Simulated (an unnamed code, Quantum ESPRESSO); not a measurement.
# Biaxial stiffness, residual stress and cubic strain energy of a germanene monolayer

Germanene is made on substrates whose lattices seldom fit its own, so I want the energy cost of stretching or squeezing the monolayer equally along both in-plane axes. I have total energies at zero strain and at three other strains. From them I want the stiffness, the stress left in the starting cell and the first anharmonic constant. A run at −3 % has been kept out of the fit, and I will predict its energy with a parabola and with a cubic.

## From elastic energy to a straight line

For normal strains along the two axes, without shear, the harmonic energy per unit area is

$$u=\tfrac12 C_{11}\epsilon_1^2+C_{12}\epsilon_1\epsilon_2+\tfrac12 C_{22}\epsilon_2^2 .$$

A hexagonal sheet has $C_{22}=C_{11}$. With $\epsilon_1=\epsilon_2=\epsilon$ this becomes

$$u=(C_{11}+C_{12})\,\epsilon^2=K\epsilon^2 .$$

These runs therefore give the sum of the two constants, not each one separately.

The cell was relaxed with a different code and different atomic potentials from those used for the strained series, so I can't assume that it sits exactly at the minimum of the series. I keep a linear term for that, add a cubic term for anharmonicity, and drop everything higher:

$$\Delta E=a\epsilon+b\epsilon^2+c\epsilon^3,\qquad K=\frac{b}{A}.$$

Dividing by the strain gives

$$Y=\frac{\Delta E}{\epsilon}=a+b\epsilon+c\epsilon^2 .$$

At $\pm h$ the difference and the mean of $Y$ separate the odd and even parts:

$$b=\frac{Y_+-Y_-}{2h},\qquad a_2\equiv\frac{Y_++Y_-}{2}=a+ch^2 .$$

At the outer row, $Y_4-a_2-b\epsilon_4=c(\epsilon_4^2-h^2)$, so

$$c=\frac{Y_4-a_2-b\epsilon_4}{\epsilon_4^2-h^2},\qquad a=a_2-ch^2 .$$

One physical approximation is already in the energies: the atomic heights were held fixed. Germanene is buckled, and with free heights it would thin under tension and thicken under compression, lowering its energy. My $K$ is thus a clamped stiffness, larger than the relaxed one.

| quantity | symbol | value | unit | origin |
| --- | --- | --- | --- | --- |
| area of the unstrained cell | $A$ | 14.15 | Å² | computed [1] |
| strain step | $h$ | 1.5 | % | setting of the series |
| strain of the outer fitted row | $\epsilon_4$ | 3 | % | setting of the series |
| strain of the withheld run | $\epsilon^*$ | −3 | % | setting of the series |
| energy of the cell at −1.5 % less that at zero strain | $E_-$ | 13.62 | meV | computed [2] |
| energy of the cell at 1.5 % less that at zero strain | $E_+$ | 13.10 | meV | computed [2] |
| energy of the cell at 3 % less that at zero strain | $E_4$ | 48.39 | meV | computed [2] |

[1] Computed: unnamed code, plane-wave DFT, PBE, unnamed-code PAW.

[2] Computed: Quantum ESPRESSO 7.5, plane-wave DFT, PBE, GBRV ultrasoft pseudopotentials.

Constants: $e$ = 1.6022×10⁻¹⁹ C.

## The coefficients

I keep strains in per cent until the end.

$$Y_-=\frac{13.62}{-1.500}=-9.080\ \text{meV per \%}$$

$$Y_+=\frac{13.10}{1.500}=8.733\ \text{meV per \%}$$

$$Y_4=\frac{48.39}{3.000}=16.13\ \text{meV per \%}$$

The two inner rows give

$$b=\frac{8.733+9.080}{2\times1.500}=5.938\ \text{meV per \%}^2$$

$$a_2=\frac{8.733-9.080}{2}=-0.1735\ \text{meV per \%}$$

The outer row then fixes the cubic term:

$$c=\frac{16.13+0.1735-5.938\times3.000}{3.000^2-1.500^2}=\frac{-1.511}{6.750}=-0.224\ \text{meV per \%}^3$$

$$a=-0.1735+0.224\times1.500^2=0.3305\ \text{meV per \%}$$

The linear coefficient has changed sign. Compression costs more than equal stretching, which a parabola reads as a cell that is too small. Once the cubic term accounts for that asymmetry, the cell proves slightly too large.

## Stiffness, stress and third-order constant

One meV is $10^{-3}$ eV, and one inverse per cent squared is $10^4$ for strain as a pure number. Hence

$$K=\frac{5.938\times10^{-3}\times10^4}{14.15}\times1.6022\times10^{-19}\times10^{20}=67.24\ \text{N/m}.$$

Near the minimum I neglect $3c\epsilon^2$ in the derivative, which is safe for so small a shift:

$$\epsilon_0=-\frac{a}{2b}=-\frac{0.3305}{2\times5.938}=-0.028\ \% .$$

An equal stress $\sigma$ on both axes does work $2A\sigma\,d\epsilon$, so at zero strain

$$\sigma=\frac{a}{2A}=-K\epsilon_0\approx0.02\ \text{N/m}.$$

It is tensile: the layer pulls inward. Both calculations use PBE, so I read this as a small mismatch between their potentials and numerical settings, not as a stress belonging to germanene.

With strain as a pure number, the cubic coefficient relative to the stiffness is

$$\frac{100c}{b}=\frac{100\times(-0.224)}{5.938}=-3.77 .$$

The third-order constant in $u$ is therefore $-3.77K$, roughly −250 N/m. Its sign says that bonds soften when stretched and stiffen when compressed. It combines the third-order elastic constants with the difference between linear and finite strain, so it isn't a single tabulated constant.

## Predicting the withheld run

The parabola through the three middle rows gives

$$E^*_2=(-0.1735)(-3.000)+5.938(-3.000)^2=53.96\ \text{meV}.$$

The cubic gives

$$E^*_3=0.3305(-3.000)+5.938(-3.000)^2-0.224(-3.000)^3=58.50\ \text{meV}.$$

Both extrapolate one step beyond the fitted range, on the compressed side.

| quantity | estimate | reference | unit | estimate less reference |
| --- | --- | --- | --- | --- |
| energy at −3 %, cubic law | 58.50 | 58.54 (a) | meV | −0.040 (−0.1 %) |
| energy at −3 %, parabola | 53.96 | 58.54 (a) | meV | −4.6 (−7.8 %) |
| stiffness, against a parabola fitted to five strains at another level | 67.24 | 63.67 (b) | N/m | +3.6 (+5.6 %) |

(a) Full calculation of the withheld strain, by Quantum ESPRESSO 7.5, plane-wave DFT, PBE, GBRV ultrasoft pseudopotentials.

(b) Full calculation: Quantum ESPRESSO 7.5, plane-wave DFT, PBEsol, GBRV ultrasoft pseudopotentials.

## What the comparison says

Before reading anything into the cubic law's miss, I check the rounding. The cubic has $E_++E_-=2bh^2$ and $E_4=2ah+4bh^2+8ch^3$, so at $-2h$ it predicts

$$E^*_3=-2ah+4bh^2-8ch^3=4(E_++E_-)-E_4 .$$

Each inner energy enters four times. Half a unit in the last digit of every energy can therefore add up to about 0.05 meV, and the miss is no larger. This is agreement. It also bounds a quartic term $d\epsilon^4$, which would shift the prediction by $-8dh^4$ and the true energy by $+16dh^4$, a miss of $-24dh^4$. The quartic energy at ±3 % is then at most about 0.1 meV. The rounded figures can't settle its sign; the unrounded energies make it positive.

The parabola falls short because it lacks the cubic term; refitting with that term included closes nearly all of the gap. At 3 % compression the harmonic law is inadequate, while the cubic suffices for this clamped, flat-held sheet. Neither law covers a free sheet that escapes compression by rippling, nor strains large enough to bring bonds near breaking.

The PBEsol stiffness tests something else: the dependence on the functional. Heights were clamped there too, so relaxation doesn't explain the difference, and a quartic term as small as the one bounded above would alter a five-point parabola by well under one per cent. What lowers the PBEsol value is the shared cell. The local harmonic coefficient is $\tfrac12\,d^2\Delta E/d\epsilon^2=b+3c\epsilon$, which falls by about 11 % for each per cent of stretch. In the PBEsol runs the energy is least when this cell is compressed by about 1.5 %, so at zero strain PBEsol sees a stretched and softened layer. That stretch alone would lower the stiffness by more than the whole difference. Part of the loss is offset, because at its own minimum the PBEsol layer is stiffer than the PBE one, by roughly a tenth.

Wall times in the study that this comes from, which may hold more runs than are used here (Ge, k-mesh 12×12×1), on shared hosts:

| program | run | level | atoms | cutoff | hardware | wall time |
| --- | --- | --- | --- | --- | --- | --- |
| unnamed code | cell relaxation | PBE | 2 | 420 eV | 2 threads of Arm Neoverse V1 | 11 s |
